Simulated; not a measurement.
The crystal is WSSe/WSSe (multilayer of trigonal-prismatic sheets).

The cell holds 6 atoms: 2 W, 2 S and 2 Se. Cell: a = 3.186 Å, b = 3.186 Å, c = 42.100 Å, α = 90.0°, β = 90.0°, γ = 120.0°. Regions: layer 1 (WSSe), 3 atoms (1 W, 1 S and 1 Se); layer 2 (WSSe), 3 atoms (1 W, 1 S and 1 Se). Vacuum lies along c.

```xyz
6
Lattice="3.1865 0.0000 0.0000 -1.5932 2.7596 0.0000 0.0000 0.0000 42.1000" Properties=species:S:1:pos:R:3
W     0.0000    1.8397   18.0179
S     1.5932    0.9199   19.5474
Se    1.5932    0.9199   16.3201
W     1.5932    0.9199   24.2535
S     0.0000    1.8397   25.7799
Se    0.0000    1.8397   22.5525
```

The structure was relaxed with LDA. The runs that relaxed it are not among those shown. Spin-orbit coupling is left out unless a run names it.

Gaps computed with an electronic-structure code without a self-energy: LDA 1.04 eV and LDA+SOC 0.87 eV.

Q: Estimate the G0W0@LDA gap with 9×9×1 mesh, 492 empty bands, screening to 70 eV, PAW set soft_1 files.

About 1.62 eV: on its mesh the run moves the gap from 1.13 eV by +0.59 eV, and the mesh misses the edges by 0.09 eV. Spin-orbit coupling is not in that value; its −0.17 eV at the LDA level would bring it to about 1.45 eV. Bands and cutoff are finite, so the gap is not at the basis limit. The miss can reach some tenths of an eV and take either sign; the mesh is an error of its own. The mesh in the plane is coarse for a sheet; gap and any exciton binding can still move on denser ones. The many-body steps are scalar-relativistic: spin-orbit coupling is not in them.

Wall times of the underlying runs (WSeS, 6 atoms, k-mesh 9×9×1, cutoff 420 eV), all on 1 × NVIDIA H100 80GB HBM3 (shared by up to 6 runs) with 3 threads of AMD EPYC 7R13 (Zen 3), shared host:

| run | level | empty bands | screening cutoff | frequencies | wall time |
| --- | --- | --- | --- | --- | --- |
| SCF and bands | LDA | – | – | – | 7.5 s |
| G0W0 | LDA | 492 | 70 eV | contour deformation | 76 s |
| SCF and bands | LDA, spin-orbit | – | – | – | 10 s |

[Paths, hosts, dates, memory and timing lines, banners, echoed tables and standing remarks are left out of the program output.]

[Logs are printed without paths, hosts, clocks, repeated set-up lines and the standing remarks that a program may print on its own settings, such as how far it seeks lower states.]

[Runs of the session that timed out or met a known fault of the program may be left out.]

[Cells called generated may have been cut or substituted from an entry of the Crystallography Open Database or the Materials Project.]

[Hosts, paths, dates, database ids (printed as entryN), source tags and the programs' standing remarks are cut or masked in the printed files.]
